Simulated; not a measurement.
An input for the program (GeSe2/GeSe2 (1T multilayer)):

```yaml
crystal:
  lattice:
    - [3.5953584456, 0.0, 0.0]
    - [-1.7976792228, 3.1136717496, 0.0]
    - [0.0, 0.0, 41.1]
  atoms:
    - { symbol: Ge, position: [0.0, 0.0, 0.4281326308] }
    - { symbol: Se, position: [0.3333333333, 0.6666666667, 0.4651681208] }
    - { symbol: Se, position: [0.6666666667, 0.3333333333, 0.3911688026] }
    - { symbol: Ge, position: [0.0, 0.0, 0.5718673692] }
    - { symbol: Se, position: [0.3333333333, 0.6666666667, 0.6088311974] }
    - { symbol: Se, position: [0.6666666667, 0.3333333333, 0.5348318792] }
  periodic: [true, true, false]
kpoints:
  mp_grid: { grid: [3, 3, 1] }
hamiltonian:
  xc: hse06
  pseudopotentials: { kind: paw, paw: { folder: soft_1 } }
scf:
  occupations: { method: fermi_dirac, width: 0.03 }
  n_extra_bands: 6
output:
  eigenvalues: true
  write_density: true
  write_potential: true
  elf: true
  volumetric_format: npy
```

```sh
dft run input.yaml --threads 4 --pin off --max-ram 17510MiB --backend cpu --events-out ev --progress --plain --runs-dir out
```

How long will it take on 4 threads of Arm Neoverse V2, shared host, and how much memory?

It took 21 s; on shared hardware allow 10 s to 41 s. Peak host memory was 3.2 GiB. The sizes that set the cost: 8861 plane waves a state, 3 irreducible k points and 18 SCF cycles.

Exact exchange couples every pair of k points and filled bands, so it costs far more than a semilocal run.

[Paths, hosts, dates, memory and timing lines, banners, echoed tables and standing remarks are left out of the program output.]

[Logs are printed without paths, hosts, clocks, repeated set-up lines and the standing remarks that a program may print on its own settings, such as how far it seeks lower states.]

[Runs of the session that timed out or met a known fault of the program may be left out.]

[Cells called generated may have been cut or substituted from an entry of the Crystallography Open Database or the Materials Project.]

[Hosts, paths, dates, database ids (printed as entryN), source tags and the programs' standing remarks are cut or masked in the printed files.]
